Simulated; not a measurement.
# The stack of 1T-ZrS2 under 1T-CoBrI, shifted by two thirds of the diagonal between two gates

How do the bands of the stack of 1T-ZrS2 under 1T-CoBrI, shifted by two thirds of the diagonal follow a displacement field between two gates?

Calculated with an electronic-structure code; plane-wave DFT, PBE-D3(BJ), built-in PAW.

Report form: the programs' logs are mostly left out.

## (1) The starting structure

The cell holds 6 atoms: 2 S, 1 Zr, 1 I, 1 Co and 1 Br. Cell: a = 3.680 Å, b = 3.680 Å, c = 48.963 Å, α = 90.0°, β = 90.0°, γ = 120.0°. Regions: layer 1: 1T-ZrS2, 3 atoms (2 S and 1 Zr); layer 2: 1T-CoBrI, 3 atoms (1 I, 1 Co and 1 Br). Vacuum lies along c.

## (2) Relaxing the slab

The starting cell is a guess, so the in-plane lattice and the atoms are relaxed first, with the slab cut off from its images along the normal.

Input file input.yaml:

```yaml
crystal:
  lattice:
    - [3.6801005, 0.0, 0.0]
    - [-1.84005025, 3.1870605215, 0.0]
    - [0.0, 0.0, 48.9634432036]
  atoms:
    - { symbol: S, position: [0.6666666667, 0.3333333333, 0.4084680057] }
    - { symbol: Zr, position: [0.0, 0.0, 0.4406430727] }
    - { symbol: S, position: [0.3333333333, 0.6666666667, 0.4728181397] }
    - { symbol: I, position: [0.3333333333, 0.6666666667, 0.5371518506] }
    - { symbol: Co, position: [0.6666666667, 0.3333333333, 0.5680028319], spin: 3.0 }
    - { symbol: Br, position: [0.0, 0.0, 0.5915319943] }
  periodic: [true, true, false]
magnetization:
  spin_polarized: true
kpoints:
  mp_grid: { grid: [12, 12, 1] }
hamiltonian:
  xc: pbe
  dispersion: d3bj
scf:
  occupations: { method: fermi_dirac, width: 0.05 }
  convergence: { dr2_threshold: 1.0e-09 }
relax:
  f_tol: 0.004
  max_steps: 90
  cell: {}
output:
  write_potential: true
  write_density: true
  volumetric_format: npy
```

On the command line:

```bash
$ dft run input.yaml --threads 4 --pin off --max-ram 12288MiB --backend cpu --events-out ev --progress --plain --runs-dir out
```

It took 5 min on 4 threads of Arm Neoverse V1, shared host; peak memory 1.5 GiB; 19 min of CPU time.

Step by step:

| step | energy less that of the first step (eV) | largest force component (eV/Å) | volume (Å³) |
| --- | --- | --- | --- |
| 1 | 0.0000 | 1.6427 | 574.28 |
| 2 | -0.2820 | 0.5492 | 571.53 |
| 3 | -0.3454 | 0.2997 | 569.76 |
| 4 | -0.3538 | 0.1487 | 567.78 |
| 5 | -0.3563 | 0.0226 | 568.34 |
| 6 | -0.3564 | 0.0094 | 569.90 |
| 7 | -0.3565 | 0.0015 | 569.42 |
| 8* | -0.3562 | 0.0015 | 569.42 |

Relaxation steps marked * repeat the geometry before them on a plane-wave basis chosen anew for their cell, so energy and pressure can jump there.

Forces are held to the 6 operations that the run works with; a distortion that breaks them can't arise in this run.

| cell as run | before | after | change |
| --- | --- | --- | --- |
| a (Å) | 3.680 | 3.664 | -0.4 % |
| b (Å) | 3.680 | 3.664 | -0.4 % |

The atoms that moved most (Å, along periodic axes as changes of fractional coordinates times the final cell, across vacuum about the mean position):

```
atom     dx     dy      dz  length
 Br6  0.000  0.000   0.334   0.334
  S3  0.000  0.000  -0.329   0.329
 Zr2  0.000  0.000  -0.212   0.212
  I4  0.000  0.000   0.158   0.158
 Co5  0.000  0.000   0.134   0.134
  S1  0.000  0.000  -0.085   0.085
```

Final coordinates:

```xyz
6
Lattice="3.6645 0.0000 0.0000 -1.8322 3.1735 0.0000 0.0000 0.0000 48.9634" Properties=species:S:1:pos:R:3
S     1.8322    1.0578   19.9151
Zr    0.0000    0.0000   21.3633
S     0.0000    2.1157   22.8214
I     0.0000    2.1157   26.4590
Co    1.8322    1.0578   27.9453
Br    0.0000    0.0000   29.2979
```

This step gave:

| Property | Result |
| --- | --- |
| energy at zero smearing | -21416.8096 eV |
| total moment | 0.9850 μB |
| site moments | 0.001686, 0.01162, -0.001501, -0.01094, 0.8976, 0.02702 μB |

Site moment by atom:

```csv
atom,site moment (μB)
S1,0.002
Zr2,0.012
S3,-0.002
I4,-0.011
Co5,0.898
Br6,0.027
```

The lattice constant a goes from 3.680 to 3.664 Å.

## (3) Gated layer, displacement field 0

The slab is cut off from its images along the normal. Two sheets of opposite charge stand for the gates, so the stack stays neutral in a displacement field; barriers ahead of the sheets keep electrons from leaking to them. The uncharged case sets the zero.

The cell differs from the one that the last finished run ended in (c 48.963 → 48.383 Å).

Input file input.yaml:

```yaml
crystal:
  lattice:
    - [3.6644916272, 0.0, 0.0]
    - [-1.8322458136, 3.1735428411, 0.0]
    - [0.0, 0.0, 48.3827689365]
  atoms:
    - { symbol: S, position: [0.6666666667, 0.3333333333, 0.4030360483] }
    - { symbol: Zr, position: [0.0, 0.0, 0.432967654], spin: 0.01 }
    - { symbol: S, position: [0.3333333333, 0.6666666667, 0.4631042721] }
    - { symbol: I, position: [0.3333333333, 0.6666666667, 0.5382882854], spin: -0.01 }
    - { symbol: Co, position: [0.6666666667, 0.3333333333, 0.5690089054], spin: 0.9 }
    - { symbol: Br, position: [0.0, 0.0, 0.5969639517], spin: 0.03 }
  periodic: [true, true, false]
  symmetry: { detect: true }
magnetization:
  spin_polarized: true
kpoints:
  mp_grid: { grid: [24, 24, 1] }
  band_path:
    path: [[0, 0, 0], [0.5, 0, 0], [0.33333333, 0.33333333, 0], [0, 0, 0]]
    npoints: 16
hamiltonian:
  xc: pbe
  dispersion: d3bj
scf:
  occupations: { method: fermi_dirac, width: 0.02585 }
  convergence: { dr2_threshold: 1.0e-10 }
output:
  forces: true
  eigenvalues: true
  dos: { projected: true, e_range: [-3, 3], de: 0.01 }
  write_potential: true
  write_density: true
  volumetric_format: npy
  elf: true
external_charges:
  - { charge: 0, barrier: 10, axis: 3, height: 33.383, sigma: 0.25 }
  - { charge: 0, barrier: 10, axis: 3, height: 15.0, sigma: 0.25 }
```

Wall time 3.8 min (4 threads); peak memory 2.4 GiB; 14 min of CPU time.

Numbers from this step:

```yaml
energy_at_zero_smearing: -21416.8088 eV
total_moment: 0.9969 μB
site_moments: 0.002342, 0.01675, -0.001379, -0.01108, 0.8977, 0.02648 μB
potential_beyond_the_upper_barrier_and_gate_less_the_barrier_from_the_fermi_level: 5.094 eV
```

Running mean over a fixed 2.5 Å (it still follows the layers) of the planar mean; beyond a gate it holds the 10 eV model barrier. Electron's electrostatic potential energy less the Fermi level against z:

z (Å), electron's electrostatic potential energy less the Fermi level (eV) and a bar from the least value:
```
        4       15.4 ##############################
        5       15.4 ##############################
        6       15.4 ##############################
        7       15.4 ##############################
        8       15.4 ##############################
        9       15.4 ##############################
       10       15.4 ##############################
       11       15.4 ##############################
       12       15.4 ##############################
       13       15.4 ##############################
       14       14.2 #############################
       15       10.4 ########################
       16        6.5 ###################
       17        5.3 ##################
       18        3.4 ###############
       19       -1.1 ##########
       20       -7.6 ##
       21       -9.2 
       22       -7.0 ###
       23       -0.9 ##########
       24        2.3 ##############
       25        0.3 ############
       26       -3.5 #######
       27       -5.9 ####
       28       -7.8 ##
       29       -4.6 ######
       30        0.2 ############
       31        4.7 #################
       32        5.3 ##################
       33        8.6 ######################
       34       12.5 ###########################
       35       15.1 ##############################
       36       15.1 ##############################
       37       15.1 ##############################
       38       15.1 ##############################
       39       15.1 ##############################
       40       15.1 ##############################
       41       15.1 ##############################
       42       15.1 ##############################
       43       15.1 ##############################
       44       15.1 ##############################
```

The density of states has structure finer than the step of the table below, so its rows give means over 0.1 eV, whole bins alone (the curve runs from -3 to 2 eV). Peaks (eV: height): total -0.94: 14.3, -0.85: 12.1, -0.82: 13.2, -0.51: 17.8, -0.45: 15.0, -0.38: 11.1, 1.25: 10.7; up -1.46: 5.44, -1.25: 7.14, -1.10: 7.65, -0.94: 11.6, -0.89: 7.48, -0.82: 10.4, 0.07: 5.32; down -0.85: 8.05, -0.79: 5.83, -0.51: 17.8, -0.45: 13.7, -0.38: 9.91, 0.72: 7.34, 1.25: 10.1.

Table of density of states by energy, zero at the Fermi level; means over each step; values in states/eV a cell:

| energy (eV) | total | up | down |
| --- | --- | --- | --- |
| -2.9 | 6.13 | 3.83 | 2.30 |
| -2.8 | 5.30 | 1.92 | 3.38 |
| -2.7 | 4.30 | 1.73 | 2.58 |
| -2.6 | 4.35 | 2.04 | 2.31 |
| -2.5 | 4.45 | 2.01 | 2.45 |
| -2.4 | 5.03 | 2.59 | 2.44 |
| -2.3 | 6.15 | 2.98 | 3.16 |
| -2.2 | 5.64 | 2.61 | 3.04 |
| -2.1 | 5.43 | 2.63 | 2.80 |
| -2.0 | 3.01 | 1.42 | 1.60 |
| -1.9 | 2.44 | 1.16 | 1.28 |
| -1.8 | 2.25 | 1.07 | 1.17 |
| -1.7 | 2.29 | 1.17 | 1.12 |
| -1.6 | 2.61 | 1.42 | 1.18 |
| -1.5 | 4.93 | 3.46 | 1.48 |
| -1.4 | 5.19 | 3.78 | 1.41 |
| -1.3 | 4.12 | 3.93 | 0.191 |
| -1.2 | 1.98 | 1.81 | 0.169 |
| -1.1 | 4.66 | 4.58 | 0.0859 |
| -1.0 | 7.70 | 5.72 | 1.98 |
| -0.9 | 11.1 | 6.89 | 4.22 |
| -0.8 | 6.79 | 2.78 | 4.01 |
| -0.7 | 0.531 | 0 | 0.531 |
| -0.6 | 2.69 | 0 | 2.69 |
| -0.5 | 11.6 | 0.686 | 10.9 |
| -0.4 | 7.42 | 1.32 | 6.10 |
| -0.3 | 2.78 | 2.78 | 0 |
| -0.2 | 1.80 | 1.80 | 0 |
| -0.1 | 1.49 | 1.49 | 0 |
| 0.0 | 3.45 | 3.44 | 0.00384 |
| 0.1 | 4.49 | 4.01 | 0.472 |
| 0.2 | 3.32 | 2.68 | 0.634 |
| 0.3 | 3.17 | 2.46 | 0.710 |
| 0.4 | 2.17 | 1.41 | 0.759 |
| 0.5 | 2.15 | 1.32 | 0.837 |
| 0.6 | 2.49 | 1.44 | 1.05 |
| 0.7 | 5.91 | 1.56 | 4.35 |
| 0.8 | 3.86 | 1.13 | 2.72 |
| 0.9 | 5.41 | 1.26 | 4.16 |
| 1.0 | 3.32 | 0.982 | 2.34 |
| 1.1 | 4.46 | 0.825 | 3.63 |
| 1.2 | 5.86 | 0.847 | 5.01 |
| 1.3 | 5.13 | 0.682 | 4.45 |
| 1.4 | 1.54 | 0.523 | 1.02 |
| 1.5 | 1.28 | 0.666 | 0.612 |
| 1.6 | 1.80 | 0.909 | 0.889 |
| 1.7 | 1.94 | 0.976 | 0.967 |
| 1.8 | 2.19 | 1.11 | 1.09 |
| 1.9 | 2.44 | 1.23 | 1.20 |

Projected DOS per atom over height of the atomic layer and energy from the Fermi level. Layers: S Zr S I Co Br from below.

Ten even steps from '_' (0.0 states/eV) to '@' (7.1 states/eV), each cell a mean:
```
__::________
__..________
__..________
__..__..--__
__::____::__
__::____::__
__..________
__..____..__
______..::__
________..__
________**__
________++__
________@@__
________**__
________--__
..__..__..__
..__..______
..__..______
::__::______
..__....__..
..__....__..
..__..::____
```
Columns: height of the atomic layer (Å) from 19.5 to 28.9 (not evenly spaced); rows upwards: energy from the Fermi level (eV) from -2.98 to 1.97.

Projected DOS per atom, spin up over height of the atomic layer and energy from the Fermi level. Layers: S Zr S I Co Br from below.

Ten even steps from '0' (0.00 states/eV) to '9' (3.95 states/eV), each cell a mean:
```
020000
010000
010000
010000
020000
020000
010000
010110
000241
000120
000020
000000
000090
000090
000070
101030
101000
101000
202000
101101
000100
101100
```
Columns: height of the atomic layer (Å) from 19.5 to 28.9 (not evenly spaced); rows upwards: energy from the Fermi level (eV) from -2.98 to 1.97.

Projected DOS per atom, spin down over height of the atomic layer and energy from the Fermi level. Layers: S Zr S I Co Br from below.

Ten even steps from '0' (0.0 states/eV) to '9' (4.0 states/eV), each cell a mean:
```
020000
010000
010000
010161
020030
020030
010000
010000
000000
000000
000090
000090
000080
000010
000000
101000
101000
101000
202100
101101
101101
101200
```
Columns: height of the atomic layer (Å) from 19.5 to 28.9 (not evenly spaced); rows upwards: energy from the Fermi level (eV) from -2.98 to 1.97.

Deep bands are left out, so band numbers here count from the lowest band kept and differ from the log's. The electronic bands at the labelled points (eV, zero at the Fermi level; # counts the bands kept):

| point | up #16 | up #17 | up #18 | up #19 | down #14 | down #15 | down #16 | down #17 |
| --- | --- | --- | --- | --- | --- | --- | --- | --- |
| Γ | 0.59 | 0.59 | 0.63 | 0.63 | -0.92 | -0.67 | 0.62 | 0.62 |
| halfway | -0.35 | 0.27 | 0.42 | 1.76 | -0.51 | -0.38 | 0.42 | 0.80 |
| M | -0.04 | 0.26 | 0.28 | 2.32 | -0.56 | -0.53 | 0.06 | 1.26 |
| halfway | -0.26 | 0.11 | 0.75 | 2.25 | -0.55 | -0.49 | 0.74 | 0.84 |
| K | -0.50 | -0.03 | 1.32 | 2.07 | -0.51 | -0.43 | 0.72 | 1.12 |
| halfway | -0.28 | -0.10 | 1.01 | 1.28 | -0.50 | -0.40 | 0.80 | 0.96 |
| Γ | 0.59 | 0.59 | 0.63 | 0.63 | -0.92 | -0.67 | 0.62 | 0.62 |

Spin density in the ca plane at fractional y = 0.000, with atoms of Zr and Br within 0.2 Å of it.

Ten even steps from '0' (-1.08 × 1e-2 e/Å³) to '9' (2.62 × 1e-2 e/Å³), each cell a mean:
```
23334333433332333344433234883333332222222222
23333333333322333344432223444433332222222222
22333333333222333334322222223333332222222222
22223333332222333333211332222333332222222222
22222333322222333332101552222333322222222222
22223333322222333332101442222333332222222222
22233333333222333333321232222333332222222222
23333333333322333344432222233433332222222222
23333333333332333344432223664333332222222222
23334333443332333344433235982323332222222222
```
Columns run along c (16.0 Å, from fractional 0.39 to 0.72 of the cell), rows up along a (3.7 Å). Atoms in or near the plane, at fractional coordinates: Zr at (0.43, 0.00), Br at (0.60, 0.00).

Valence density in the ca plane at fractional y = 0.000, with atoms of Zr and Br within 0.2 Å of it. It is the smooth field of the valence electrons, not physical close to the nuclei.

Ten steps, logarithmic in the rise over the least value, from '0' (0.0 e/Å³) to '9' (3.9 e/Å³), each cell a mean:
```
11247999853210000011222235675675310000000000
12335898743211000122332234677764200000000000
23344555444321101123444334455542100000000000
24444433444432101234555444443321000000000000
34554333445432111245555544332210000000000000
34554333445432111245555444333211000000000000
23444444444432101234444444445432100000000000
12345677543321000123333334566653100000000000
11236999853211000112222234676765210000000000
01247999962110000011111235764675310000000000
```
Columns run along c (16.0 Å, from fractional 0.39 to 0.72 of the cell), rows up along a (3.7 Å). Atoms in or near the plane, at fractional coordinates: Zr at (0.43, 0.00), Br at (0.60, 0.00).

Electrostatic potential energy in the ca plane at fractional y = 0.000, with atoms of Zr and Br within 0.2 Å of it. With pseudopotentials it is smooth inside the atoms' cores, unlike the true potential.

Values in eV, 6 rows by 16 columns, each cell a mean:
```
 10  10   9   1   0   0  -1  -9 -39 -32  -5  -1  -1  -2  -2  -6
 10  10   9   1   0   0  -1  -5 -18 -14  -4  -1  -2  -5  -6  -5
 10  10   9   1   0   0  -2  -6  -5  -5  -6  -1  -2 -11 -11  -7
 10  10   9   1   0   0  -2  -6  -7  -6  -5  -1  -2  -9 -10  -6
 10  10   9   1   0   0  -1  -6 -26 -20  -4  -1  -1  -4  -4  -4
 10  10   9   1   0   0  -1 -10 -41 -34  -5  -1  -1  -2  -2  -7
```
Columns run along c (16.0 Å, from fractional 0.25 to 0.58 of the cell; values clipped at the 3rd and 97th percentile), rows up along a (3.7 Å). Atoms in or near the plane, at fractional coordinates: Zr at (0.43, 0.00).

There is no gap.

## (4) Gated layer, displacement field 0.905 V/nm

Edit input.yaml of step 3 so:

```diff
@@ -30,3 +30,2 @@
   eigenvalues: true
-  dos: { projected: true, e_range: [-3, 3], de: 0.01 }
   write_potential: true
@@ -34,5 +33,6 @@
   volumetric_format: npy
-  elf: true
 external_charges:
   - { charge: 0, barrier: 10, axis: 3, height: 33.383, sigma: 0.25 }
+  - { charge: -0.005815, axis: 3, height: 34.883, sigma: 0.5 }
   - { charge: 0, barrier: 10, axis: 3, height: 15.0, sigma: 0.25 }
+  - { charge: 0.005815, axis: 3, height: 13.5, sigma: 0.5 }
```

Elapsed: 3.5 min, on 4 threads; peak memory 2.4 GiB; 14 min of CPU time.

This step gave:

| Quantity | Value |
| --- | --- |
| energy at zero smearing | -21416.8078 eV |
| total moment | 0.9954 μB |
| site moments | 0.002543, 0.01853, -0.001349, -0.01129, 0.8931, 0.02620 μB |
| potential beyond the upper barrier and gate, less the barrier, from the Fermi level | 5.550 eV |

Deep bands are left out, so band numbers here count from the lowest band kept and differ from the log's. Electronic bands along the path, in eV, zero at the Fermi level; # counts the bands kept:

```csv
point,up #16,up #17,up #18,up #19,down #14,down #15,down #16,down #17
Γ,0.58,0.58,0.63,0.63,-0.93,-0.67,0.61,0.61
halfway,-0.34,0.28,0.40,1.75,-0.51,-0.38,0.41,0.79
M,-0.05,0.26,0.29,2.31,-0.57,-0.54,0.05,1.26
halfway,-0.26,0.11,0.74,2.23,-0.55,-0.49,0.73,0.84
K,-0.50,-0.03,1.31,2.06,-0.51,-0.43,0.72,1.11
halfway,-0.27,-0.10,1.00,1.27,-0.50,-0.41,0.80,0.96
Γ,0.58,0.58,0.63,0.63,-0.93,-0.67,0.61,0.61
```

There is no gap.

Of the bands kept, 2 cross the Fermi level on this path, both spins counted.

## (5) Gated layer, displacement field 1.81 V/nm

Edit input.yaml of step 4 so:

```diff
@@ -35,4 +35,4 @@
   - { charge: 0, barrier: 10, axis: 3, height: 33.383, sigma: 0.25 }
-  - { charge: -0.005815, axis: 3, height: 34.883, sigma: 0.5 }
+  - { charge: -0.011629, axis: 3, height: 34.883, sigma: 0.5 }
   - { charge: 0, barrier: 10, axis: 3, height: 15.0, sigma: 0.25 }
-  - { charge: 0.005815, axis: 3, height: 13.5, sigma: 0.5 }
+  - { charge: 0.011629, axis: 3, height: 13.5, sigma: 0.5 }
```

Run time: 3.5 min. Hardware: 4 threads; peak memory 2.4 GiB.

There is no gap.

## (6) Gated layer, displacement field 2.71 V/nm

Edit input.yaml of step 5 so:

```diff
@@ -35,4 +35,4 @@
   - { charge: 0, barrier: 10, axis: 3, height: 33.383, sigma: 0.25 }
-  - { charge: -0.011629, axis: 3, height: 34.883, sigma: 0.5 }
+  - { charge: -0.017444, axis: 3, height: 34.883, sigma: 0.5 }
   - { charge: 0, barrier: 10, axis: 3, height: 15.0, sigma: 0.25 }
-  - { charge: 0.011629, axis: 3, height: 13.5, sigma: 0.5 }
+  - { charge: 0.017444, axis: 3, height: 13.5, sigma: 0.5 }
```

Elapsed: 3.5 min, on 4 threads; peak memory 2.4 GiB.

There is no gap.

## (7) Gated layer, displacement field 3.62 V/nm

Edit input.yaml of step 6 so:

```diff
@@ -30,2 +30,3 @@
   eigenvalues: true
+  dos: { projected: true, e_range: [-3, 3], de: 0.01 }
   write_potential: true
@@ -33,6 +34,7 @@
   volumetric_format: npy
+  elf: true
 external_charges:
   - { charge: 0, barrier: 10, axis: 3, height: 33.383, sigma: 0.25 }
-  - { charge: -0.017444, axis: 3, height: 34.883, sigma: 0.5 }
+  - { charge: -0.023259, axis: 3, height: 34.883, sigma: 0.5 }
   - { charge: 0, barrier: 10, axis: 3, height: 15.0, sigma: 0.25 }
-  - { charge: 0.017444, axis: 3, height: 13.5, sigma: 0.5 }
+  - { charge: 0.023259, axis: 3, height: 13.5, sigma: 0.5 }
```

The job ended after 3.7 min (4 threads; peak memory 2.3 GiB; 14 min of CPU time).

There is no gap.

## (8) Gated layer, displacement field -1.81 V/nm

Edit input.yaml of step 7 so:

```diff
@@ -37,4 +37,4 @@
   - { charge: 0, barrier: 10, axis: 3, height: 33.383, sigma: 0.25 }
-  - { charge: -0.023259, axis: 3, height: 34.883, sigma: 0.5 }
+  - { charge: 0.011629, axis: 3, height: 34.883, sigma: 0.5 }
   - { charge: 0, barrier: 10, axis: 3, height: 15.0, sigma: 0.25 }
-  - { charge: 0.023259, axis: 3, height: 13.5, sigma: 0.5 }
+  - { charge: -0.011629, axis: 3, height: 13.5, sigma: 0.5 }
```

Elapsed: 3.6 min, on 4 threads; peak memory 2.4 GiB; 14 min of CPU time.

There is no gap.

[end of part 1 of 2]

[Logs are printed without paths, hosts, clocks, repeated set-up lines and the standing remarks that a program may print on its own settings, such as how far it seeks lower states.]

[Hosts, paths, dates, database ids (printed as entryN), source tags and the programs' standing remarks are cut or masked in the printed files.]

[Maps of the electrostatic potential energy from the program leave out the sawtooth potential of an applied field or a dipole correction, so their vacuum need not be flat; planar profiles and work functions include it.]
